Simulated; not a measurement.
# 1T-MnSe2 bilayer (AA) in a perpendicular field

What dipole does a perpendicular field induce in the 1T-MnSe2 bilayer (AA)? A positive field points along +c.

Program: an electronic-structure code. Level of theory: plane-wave DFT, LDA, built-in PAW. Results are calculated unless marked as measured.

**1. The structure**

The cell holds 6 atoms: 4 Se and 2 Mn. Its edges and angles: a = 3.490 Å, b = 3.490 Å, c = 48.621 Å, α = 90.0°, β = 90.0°, γ = 120.0°. Regions: layer 1: 1T-MnSe2, 3 atoms (2 Se and 1 Mn); layer 2: 1T-MnSe2, 3 atoms (2 Se and 1 Mn). Vacuum lies along c.

**2. Relaxation**

The starting cell is a guess, so the in-plane lattice and the atoms are relaxed first, with the slab cut off from its images along the normal.

The input, input.yaml:

```yaml
crystal:
  lattice:
    - [3.49, 0.0, 0.0]
    - [-1.745, 3.0224286592, 0.0]
    - [0.0, 0.0, 48.6212693255]
  atoms:
    - { symbol: Se, position: [0.6666666667, 0.3333333333, 0.4092859005] }
    - { symbol: Mn, position: [0.0, 0.0, 0.438703424], spin: 4.0 }
    - { symbol: Se, position: [0.3333333333, 0.6666666667, 0.4681209474] }
    - { symbol: Se, position: [0.6666666667, 0.3333333333, 0.5318790526] }
    - { symbol: Mn, position: [0.0, 0.0, 0.561296576], spin: -4.0 }
    - { symbol: Se, position: [0.3333333333, 0.6666666667, 0.5907140995] }
  periodic: [true, true, false]
magnetization:
  spin_polarized: true
kpoints:
  mp_grid: { grid: [12, 12, 1] }
hamiltonian:
  xc: lda
scf:
  occupations: { method: fermi_dirac, width: 0.05 }
  convergence: { dr2_threshold: 1.0e-09 }
relax:
  f_tol: 0.004
  max_steps: 90
  cell: {}
output:
  write_potential: true
  write_density: true
  volumetric_format: npy
```

Run with:

```sh
> dft run input.yaml --threads 4 --pin off --max-ram 12288MiB --backend cpu --events-out ev --progress --plain --runs-dir out
```

Numbers of over 12 decimals in the logs are rounded to 6 here.

Log:

```text
Warning: relax.cell: scf.convergence.dr2_threshold = 1e-9 eV is looser than the 1.69376608145e-10 eV advised for a relaxation that steers and ends on the stress (1e-10 eV for each atom of the cell: 6, times the square of relax.cell.stress_2d_tol = 0.05 N/m over 18.8 Å (the atoms' height at the walk's start and 5 Å past either face), 2.657e-2 GPa, over a crystal's default 0.05). What an SCF threshold leaves in a stress goes as its square root, and in the free energy as the threshold itself, and one threshold admits the most on a small cell: [figures from the program's tests cut] Set scf.convergence.dr2_threshold to 1.69376608145e-10 eV or tighter. [rest of the remark cut]
Engine: dft, x86_64-unknown-linux-gnu
Pseudopotentials: kind: paw
Pseudopotential: Se, paw, valence charge 16, recommended cutoff 420 eV (normal), Se.paw
Pseudopotential: Mn, paw, valence charge 15, recommended cutoff 420 eV (normal), Mn.paw
Functional definition: SPW92
  exchange = slater_x
  correlation = pw_c
Crystal: 6 atoms, lattice volume = 512.871 Å³
Basis set: ecut = 420 eV, 10009 PW (Γ)
Bands: 62, of which v1, the nominal top of the filled ones, is band 47 counted from 1 (46 counted from 0)
Symmetry: 6 space group operations
Space group: P3m1 (ITA 156), of the structure as read, at distance tolerance 8.0e-5 Å
Magnetic group: BNS 164.87 (UNI 1317), of the structure as read, at distance tolerance 8.0e-5 Å
k-points: 19 of 144 (time reversal used)
Non-local potential: Se, projectors of the file, l = 0: 2, l = 1: 2, l = 2: 3, l = 3: 1
Non-local potential: Mn, projectors of the file, l = 0: 3, l = 1: 2, l = 2: 3, l = 3: 1
PAW form: soft (Blöchl's): semilocal exchange-correlation on the pseudo side does not see the compensation charge
PAW frozen core: Se, regenerated for the run's functional, and the local potential with it (the file was generated under x = pbe(κ = 0.804, μ = 0.219515), c = pbe(β = 0.066725))
PAW frozen core: Mn, regenerated for the run's functional, and the local potential with it (the file was generated under x = pbe(κ = 0.804, μ = 0.219515), c = pbe(β = 0.066725))
PAW one-centre angular grid: Se, 590 points (default); XC on 64 Gauss nodes
PAW one-centre angular grid: Mn, 590 points (default); XC on 64 Gauss nodes
Initial density: superposition of atomic densities (neutral atoms: chi_scale 0, normalization atom)
Starting moments: Σ|m| = 8 μB on 2 of 6 sites
Starting magnetic order: antiferromagnet; an inversion exchanges its spin sublattices: spin-degenerate at every k-point
Initial wavefunctions: pseudopotential atomic-orbital guess
Functional: x = slater, c = lda
iter 1 solved again at ethr=2.20e-3 eV; its pass at ethr=3.10e-3 eV (dr2=2.06e0 eV) is discarded
SCF iter   1: F=—  HF=-29217.305999 eV  |F-HF|=—  |Δ(HF+E_count)|=         —  Δρ=1.60e-2 (↑1.60e-2 ↓1.60e-2)  dr2=2.08e0  dr2_m=6.88e-1  M=0.000 μB ∫|m|=7.572 μB  β_m=0.30  ethr=2.20e-3  ⟨swp⟩=3.8  Hψ=17323  notcnv=0  defer=3
Mixer restart at iter 1: flushing history
preconditioner: auto → Resta (q_TF=auto, 2.056 Å⁻¹)  ε∞=2.1  [insulator: Δε(μ)=0.173 eV  Ē_g=9.787 eV  σ=0.050 eV  W_gap=0.62  n_scr=30 (ndim 8)  ℏωp=10.1 eV  f_vac=0.742  D(μ)=0.59/eV (n_scr^D=6)  ε∞_Penn≈2.1  vacuum switching on, ρ_ref=6.9e-3 e/Å³]
spin=Collinear: Resta preconditioning applied to the charge; magnetization (m = ρ↑ − ρ↓) channel mixes plain (no charge-response kernel on spin).
SCF iter   2: F=—  HF=-29216.439023 eV  |F-HF|=—  |Δ(HF+E_count)|=   8.67e-1  Δρ=8.60e-3 (↑8.60e-3 ↓8.59e-3)  dr2=7.01e-1  dr2_m=2.47e-1  M=-0.000 μB ∫|m|=7.538 μB  β_m=0.36  ethr=2.20e-3  ⟨swp⟩=3.7  Hψ=4520  notcnv=0  defer=20
preconditioner: auto → LDOS  [metal: Δε(μ)=0.068 eV  Ē_g=9.574 eV  σ=0.050 eV  W_gap=0.31  n_scr=30 (ndim 8)  ℏωp=10.1 eV  f_vac=0.742  D(μ)=1.69/eV (n_scr^D=10)]
spin=Collinear: LDOS preconditioning applied to the charge; magnetization (m = ρ↑ − ρ↓) channel mixes plain (no charge-response kernel on spin).
SCF iter   3: F=—  HF=-29216.865417 eV  |F-HF|=—  |Δ(HF+E_count)|=   4.26e-1  Δρ=6.94e-3 (↑6.93e-3 ↓6.94e-3)  dr2=1.01e-1  dr2_m=1.97e-1  M=-0.000 μB ∫|m|=7.347 μB  β_m=0.56  ethr=7.46e-4  ⟨swp⟩=3.5  Hψ=4283  notcnv=0  defer=206
SCF iter   4: F=—  HF=-29217.491350 eV  |F-HF|=—  |Δ(HF+E_count)|=         —  Δρ=8.43e-3 (↑8.43e-3 ↓8.42e-3)  dr2=4.37e-2  dr2_m=3.28e-1  M=0.000 μB ∫|m|=6.453 μB  β_m=0.56  ethr=1.08e-4  ⟨swp⟩=4.1  Hψ=5677  notcnv=0  defer=194
SCF iter   5: F=—  HF=-29217.506500 eV  |F-HF|=—  |Δ(HF+E_count)|=   1.51e-2  Δρ=3.43e-3 (↑3.43e-3 ↓3.43e-3)  dr2=8.15e-3  dr2_m=5.16e-2  M=0.000 μB ∫|m|=6.346 μB  β_m=0.70  ethr=4.65e-5  ⟨swp⟩=3.4  Hψ=4689  notcnv=0  defer=194
SCF iter   6: F=—  HF=-29217.512293 eV  |F-HF|=—  |Δ(HF+E_count)|=   5.79e-3  Δρ=9.47e-4 (↑9.47e-4 ↓9.43e-4)  dr2=2.35e-3  dr2_m=3.69e-3  M=0.000 μB ∫|m|=6.268 μB  β_m=0.72  ethr=8.67e-6  ⟨swp⟩=3.0  Hψ=5335  notcnv=0  defer=192
SCF iter   7: F=—  HF=-29217.512954 eV  |F-HF|=—  |Δ(HF+E_count)|=   6.61e-4  Δρ=2.16e-4 (↑2.12e-4 ↓2.16e-4)  dr2=2.71e-4  dr2_m=1.91e-4  M=-0.000 μB ∫|m|=6.244 μB  β_m=0.76  ethr=2.50e-6  ⟨swp⟩=3.6  Hψ=5080  notcnv=0  defer=192
SCF iter   8: F=—  HF=-29217.513061 eV  |F-HF|=—  |Δ(HF+E_count)|=   1.07e-4  Δρ=8.86e-5 (↑8.59e-5 ↓8.86e-5)  dr2=8.97e-6  dr2_m=3.43e-5  M=0.000 μB ∫|m|=6.238 μB  β_m=0.76  ethr=2.88e-7  ⟨swp⟩=2.7  Hψ=3756  notcnv=0  defer=192
SCF iter   9: F=—  HF=-29217.513074 eV  |F-HF|=—  |Δ(HF+E_count)|=   1.24e-5  Δρ=1.98e-5 (↑1.98e-5 ↓1.82e-5)  dr2=5.92e-7  dr2_m=1.57e-6  M=-0.000 μB ∫|m|=6.239 μB  β_m=0.70  ethr=9.54e-9  ⟨swp⟩=3.6  Hψ=5048  notcnv=0  defer=192
SCF iter  10: F=—  HF=-29217.513075 eV  |F-HF|=—  |Δ(HF+E_count)|=   1.29e-6  Δρ=2.99e-6 (↑2.60e-6 ↓2.99e-6)  dr2=3.32e-8  dr2_m=2.98e-8  M=0.000 μB ∫|m|=6.240 μB  β_m=0.74  ethr=6.30e-10  ⟨swp⟩=3.7  Hψ=5102  notcnv=0  defer=192
SCF iter  11: F=—  HF=-29217.513075 eV  |F-HF|=—  |Δ(HF+E_count)|=   1.56e-7  Δρ=1.06e-6 (↑5.94e-7 ↓1.06e-6)  dr2=2.30e-9  dr2_m=2.87e-9  M=-0.000 μB ∫|m|=6.240 μB  β_m=0.74  ethr=3.53e-11  ⟨swp⟩=4.2  Hψ=5029  notcnv=0  defer=192
SCF iter  12: F=—  HF=-29217.513075 eV  |F-HF|=—  |Δ(HF+E_count)|=   1.01e-9  Δρ=2.98e-7 (↑2.98e-7 ↓9.45e-8)  dr2=6.22e-10  dr2_m=1.20e-10  M=0.000 μB ∫|m|=6.240 μB  β_m=0.64  ethr=2.44e-12  ⟨swp⟩=3.1  Hψ=4886  notcnv=0  defer=192
iter 13 did not close the SCF: its close was put off for the exchange–correlation potential of the local minority spin (scf_convergence_deferred on its scf_iter line)
[...]
relax step   4: F+E_penalty+E_count = -29217.83871518 eV  Δ(F+E_penalty+E_count) = +1.574e-3 eV  max|allowed force component| = 1.268e-1 eV/Å  Δτ_max = 0.0318 Å  P = -0.041 N/m  Ω = 456.597 Å³  energy of the carried Pulay correction = +3.088e-3 eV  fix = [c, alpha, beta]  (10 SCF iters, rejected (line search))
[...]
relax step   5: F+E_penalty+E_count = -29217.84144950 eV  Δ(F+E_penalty+E_count) = -1.160e-3 eV  max|allowed force component| = 9.807e-3 eV/Å  Δτ_max = 0.0140 Å  P = +0.017 N/m  Ω = 458.625 Å³  energy of the carried Pulay correction = +2.970e-3 eV  fix = [c, alpha, beta]  reactions: c +0.000 N/m  (10 SCF iters, accepted)
[...]
relax step   6: F+E_penalty+E_count = -29217.84148483 eV  Δ(F+E_penalty+E_count) = -3.533e-5 eV  max|allowed force component| = 2.914e-3 eV/Å  Δτ_max = 0.0035 Å  P = +0.021 N/m  Ω = 458.345 Å³  energy of the carried Pulay correction = +2.987e-3 eV  fix = [c, alpha, beta]  reactions: c +0.000 N/m  (9 SCF iters, accepted)
Initial wavefunctions: pseudopotential atomic-orbital guess (no wavefunctions were taken with the density)
iter 1 solved again at ethr=6.50e-7 eV; its pass at ethr=3.10e-3 eV (dr2=6.11e-4 eV) is discarded
SCF iter   1: F=—  HF=-29217.839030 eV  |F-HF|=—  |Δ(HF+E_count)|=         —  Δρ=3.84e-5 (↑3.83e-5 ↓3.84e-5)  dr2=1.37e-5  dr2_m=1.26e-6  M=-0.000 μB ∫|m|=5.228 μB  β_m=0.65  ethr=6.50e-7  ⟨swp⟩=6.9  Hψ=22688  notcnv=0  defer=2
spin=Collinear: LDOS preconditioning applied to the charge; magnetization (m = ρ↑ − ρ↓) channel mixes plain (no charge-response kernel on spin).
SCF iter   2: F=—  HF=-29217.838934 eV  |F-HF|=—  |Δ(HF+E_count)|=   9.57e-5  Δρ=1.57e-5 (↑1.57e-5 ↓1.57e-5)  dr2=3.51e-6  dr2_m=8.74e-8  M=-0.000 μB ∫|m|=5.229 μB  β_m=0.51  ethr=1.46e-8  ⟨swp⟩=2.6  Hψ=4348  notcnv=0  defer=2
SCF iter   3: F=—  HF=-29217.838934 eV  |F-HF|=—  |Δ(HF+E_count)|=   3.34e-7  Δρ=7.13e-6 (↑7.12e-6 ↓7.13e-6)  dr2=4.34e-7  dr2_m=6.23e-8  M=-0.000 μB ∫|m|=5.229 μB  β_m=0.59  ethr=3.73e-9  ⟨swp⟩=3.1  Hψ=4991  notcnv=0  defer=2
SCF iter   4: F=—  HF=-29217.838934 eV  |F-HF|=—  |Δ(HF+E_count)|=   4.90e-7  Δρ=1.73e-6 (↑1.73e-6 ↓1.73e-6)  dr2=4.83e-9  dr2_m=7.93e-9  M=-0.000 μB ∫|m|=5.229 μB  β_m=0.67  ethr=4.62e-10  ⟨swp⟩=2.2  Hψ=2774  notcnv=0  defer=2
SCF iter   5: F=—  HF=-29217.838934 eV  |F-HF|=—  |Δ(HF+E_count)|=   1.53e-7  Δρ=4.34e-7 (↑4.34e-7 ↓4.28e-7)  dr2=1.82e-9  dr2_m=2.32e-10  M=-0.000 μB ∫|m|=5.229 μB  β_m=0.64  ethr=5.14e-12  ⟨swp⟩=3.9  Hψ=5225  notcnv=0  defer=2
SCF iter   6: F=—  HF=-29217.838934 eV  |F-HF|=—  |Δ(HF+E_count)|=   4.34e-9  Δρ=2.46e-7 (↑2.46e-7 ↓2.43e-7)  dr2=2.10e-10  dr2_m=1.70e-10  M=-0.000 μB ∫|m|=5.229 μB  β_m=0.56  ethr=1.93e-12  ⟨swp⟩=3.0  Hψ=4850  notcnv=0  defer=2
SCF iter   7: F=—  HF=-29217.838934 eV  |F-HF|=—  |Δ(HF+E_count)|=  4.95e-10  Δρ=1.87e-7 (↑1.84e-7 ↓1.87e-7)  dr2=1.25e-10  dr2_m=1.10e-10  M=-0.000 μB ∫|m|=5.229 μB  β_m=0.48  ethr=1.00e-12  ⟨swp⟩=2.1  Hψ=3232  notcnv=0  defer=2
SCF iter   8: F=-29217.838934 eV  HF=-29217.838934 eV  |F-HF|=6.33e-10  |Δ(HF+E_count)|=  2.11e-10  Δρ=9.32e-8 (↑9.24e-8 ↓9.32e-8)  dr2=1.25e-10  dr2_m=1.37e-11  M=-0.000 μB ∫|m|=5.229 μB  ethr=1.00e-12  ⟨swp⟩=16.0  Hψ=17687  notcnv=0
SCF 7 converged in 8 iterations: F = -29217.838934 eV  dr2 = 1.25e-10
relax step   7: F+E_penalty+E_count = -29217.83893428 eV  Δ(F+E_penalty+E_count) = +2.551e-3 eV  max|allowed force component| = 2.902e-3 eV/Å  Δτ_max = 0.0000 Å  P = +0.010 N/m  Ω = 458.345 Å³  fix = [c, alpha, beta]  reactions: c +0.000 N/m  stress off target by 1.01e-2 N/m on what of the cell is left free  SCF on the basis re-selected at this cell (its energy is not comparable with the rows above)  (8 SCF iters)
basis re-selected at this cell: Δ(F+E_penalty+E_count) = +2.551e-3 eV, ΔP = -0.011 N/m vs the last step (what re-selecting the basis moved, of the pressure what is left beyond the Pulay correction that the steps carried, after the strain that the cell walked since its last selection, with what the two solves' SCF thresholds leave and, on support functions, any second-order correction that the steps lacked; it is no m [...]
WARN: The output density's exchange-correlation potential varies sharply where the density is thin. Do not read a vacuum level from v_tot or v_xc, or from such a field of the output density. On a cell that repeats whose density bears no net charge and no dipole along the vacuum's axis use v_es (v_loc + v_h of the components); under efield.dipole_correction with no amplitude use v_es + v_field, which holds any externa [...]
SCF converged after 8 iterations
Magnetization: -0.0000 μB (47.0000 up, 47.0000 down)
Absolute magnetization: 5.2200 μB (∫|ρ↑−ρ↓|, with the PAW one-centre terms)
Spin contamination: 2.4538 ħ² per cell (⟨S²⟩ above its minimum at these occupations)
Per-site moments (μB) at R_I (Å): [(-0.044653, 0.992652), (2.291050, 0.982834), (-0.035161, 0.982834), (0.035161, 0.982834), (-2.291050, 0.982834), (0.044653, 0.992652)]
Free energy (F): -29217.838934 eV
Harris-Foulkes:  -29217.838934 eV  (|F-HF|=6.33e-10)
Internal energy: -29217.809139 eV  (E = F + TS)
E sigma→0 (E₀):  -29217.824036 eV
Entropy (-TS):   -0.029796 eV (-4.966 meV/atom)
Fermi energy:    -5.372357 eV
--- Per-component energies (eV) ---
  E_band       = -3509.390401
  E_kinetic    = 1093.660597
  E_local      = -738003.204435  (includes V_loc(G=0)·N_el)
  E_nonlocal   = -1861.679965
  E_hartree    = 367848.265596
  E_xc         = -643.692826
  E_vxc        = -689.107662  (∫ρ·V_xc dr)
  E_paw        = -9794.049631  (= ΣΔE_a)
  E_vpaw       = 254.411006  (= ΣTr[D̂ρ^β])
  E_aug_tail   = -0.002314  (compensation charges beyond the density's cutoff)
  E_ewald      = 352133.256486
  E_core_change = 9.637355  (= ΣΔE_core)
  E_smearing   = -0.029796  (= −TS)
  E_closure    = -0.000000  (closes the sum)
  Σ components = -29217.838934   (vs F -29217.838934, Δ=0.00e0)
--- Forces (eV/Å), atoms counted from 1 ---
  atom   1  Se    -0.00000000    -0.00000000    -0.00284327
  atom   2  Mn     0.00000000     0.00000000     0.00290146
  atom   3  Se     0.00000000     0.00000000    -0.00255923
  atom   4  Se    -0.00000000    -0.00000000     0.00255935
  atom   5  Mn    -0.00000000    -0.00000000    -0.00290167
  atom   6  Se     0.00000000    -0.00000000     0.00284340
  max |Σ_I F_I| component: 4.00e-8 eV/Å
--- 2D stress c σ (N/m, compression-positive) ---
        0.010066      -0.000000       0.000000
       -0.000000       0.010066       0.000000
        0.000000       0.000000       0.000000
  P = ½ c Tr σ = 0.0101 N/m
--- Band table (eV; the first three rows and the last of 38) ---
  k-point 0 ↑: bands = [... 43 lower, -5.4327, -5.4327, -4.8095, -4.6126, -4.6126, -4.4853, -4.4853, -2.6984, ... 11 higher]
  k-point 1 ↑: bands = [... 43 lower, -5.9307, -5.6896, -5.1834, -4.8779, -4.6276, -4.3549, -4.2972, -3.2571, ... 11 higher]
  k-point 2 ↑: bands = [... 43 lower, -6.1183, -6.1167, -5.5572, -5.2576, -4.8518, -4.3323, -4.1749, -3.9751, ... 11 higher]
  k-point 18 ↓: bands = [... 43 lower, -7.9435, -6.9047, -6.3738, -6.3158, -4.7144, -4.5460, -4.5026, -4.2192, ... 11 higher]
  the weakly bound empty levels are not read free of the cell's end (no_gap_told)
--- Relaxed structure (6 steps of the walk, 5 accepted, 1 SCFs on fresh bases) ---
  F+E_penalty+E_count = -29217.83893428 eV   max|allowed force component| = 2.902e-3 eV/Å   (the final SCF, on the basis selected at the relaxed cell)
  cell:  # Å, volume = 458.3452 Å³
    - [3.299270, -7.05842674922305e-18, 0]
    - [-1.649635, 2.857252, 0]
    - [0, 0, 48.6212693255]
  atoms:
    - { symbol: Se, position: [0.666667, 0.333333, 0.411043] }
    - { symbol: Mn, position: [3.99755482860331e-18, 0, 0.441288] }
    - { symbol: Se, position: [0.333333, 0.666667, 0.470725] }
    - { symbol: Se, position: [0.666667, 0.333333, 0.529275] }
    - { symbol: Mn, position: [-3.9975544240121984e-18, 0, 0.558712] }
    - { symbol: Se, position: [0.333333, 0.666667, 0.588957] }
```

Run time: 3.1 min. Hardware: 4 threads of Intel Xeon Platinum 8488C (Sapphire Rapids), shared host; peak memory 1.7 GiB.

Step by step:

```
step  energy less that of the first step (eV)  largest force component (eV/Å)  volume (Å³)
   1                                   0.0000                          0.6011       512.87
   2                                  -0.2816                          0.2072       482.66
   3                                  -0.3272                          0.0945       459.70
   4                                  -0.3256                          0.1268       456.60
   5                                  -0.3284                          0.0098       458.62
   6                                  -0.3284                          0.0029       458.35
  7*                                  -0.3259                          0.0029       458.35
```

Relaxation steps marked * repeat the geometry before them on a plane-wave basis chosen anew for their cell, so energy and pressure can jump there. Relaxation step 4 was tried and not accepted.

Forces are held to the 6 operations that the run works with; a distortion that breaks them can't arise in this run.

| cell as run | before | after | change |
| --- | --- | --- | --- |
| a (Å) | 3.490 | 3.299 | -5.5 % |
| b (Å) | 3.490 | 3.299 | -5.5 % |

The atoms that moved most (Å, along periodic axes as changes of fractional coordinates times the final cell, across vacuum about the mean position):

```csv
atom,dx,dy,dz,length
Se4,0.000,0.000,-0.127,0.127
Se3,0.000,0.000,0.127,0.127
Mn2,0.000,0.000,0.126,0.126
Mn5,0.000,0.000,-0.126,0.126
Se6,0.000,0.000,-0.085,0.085
Se1,0.000,0.000,0.085,0.085
```

The relaxed structure:

```xyz
6
Lattice="3.2993 0.0000 0.0000 -1.6496 2.8573 0.0000 0.0000 0.0000 48.6213" Properties=species:S:1:pos:R:3
Se    1.6496    0.9524   19.9854
Mn    0.0000    0.0000   21.4560
Se    0.0000    1.9048   22.8872
Se    1.6496    0.9524   25.7340
Mn    0.0000    0.0000   27.1653
Se    0.0000    1.9048   28.6358
```

Numbers from this step:

| Quantity | Value |
| --- | --- |
| energy at zero smearing | -29217.8240 eV |
| site moments | -0.04465, 2.291, -0.03516, 0.03516, -2.291, 0.04465 μB |

Site moment by atom:

```
atom  site moment (μB)
 Se1             -0.04
 Mn2              2.29
 Se3             -0.04
 Se4              0.04
 Mn5             -2.29
 Se6              0.04
```

The lattice constant a goes from 3.490 to 3.299 Å.

[end of part 1 of 4]

[Logs are printed without paths, hosts, clocks, repeated set-up lines and the standing remarks that a program may print on its own settings, such as how far it seeks lower states.]

[Hosts, paths, dates, database ids (printed as entryN), source tags and the programs' standing remarks are cut or masked in the printed files.]

[Maps of the electrostatic potential energy from the program leave out the sawtooth potential of an applied field or a dipole correction, so their vacuum need not be flat; planar profiles and work functions include it.]
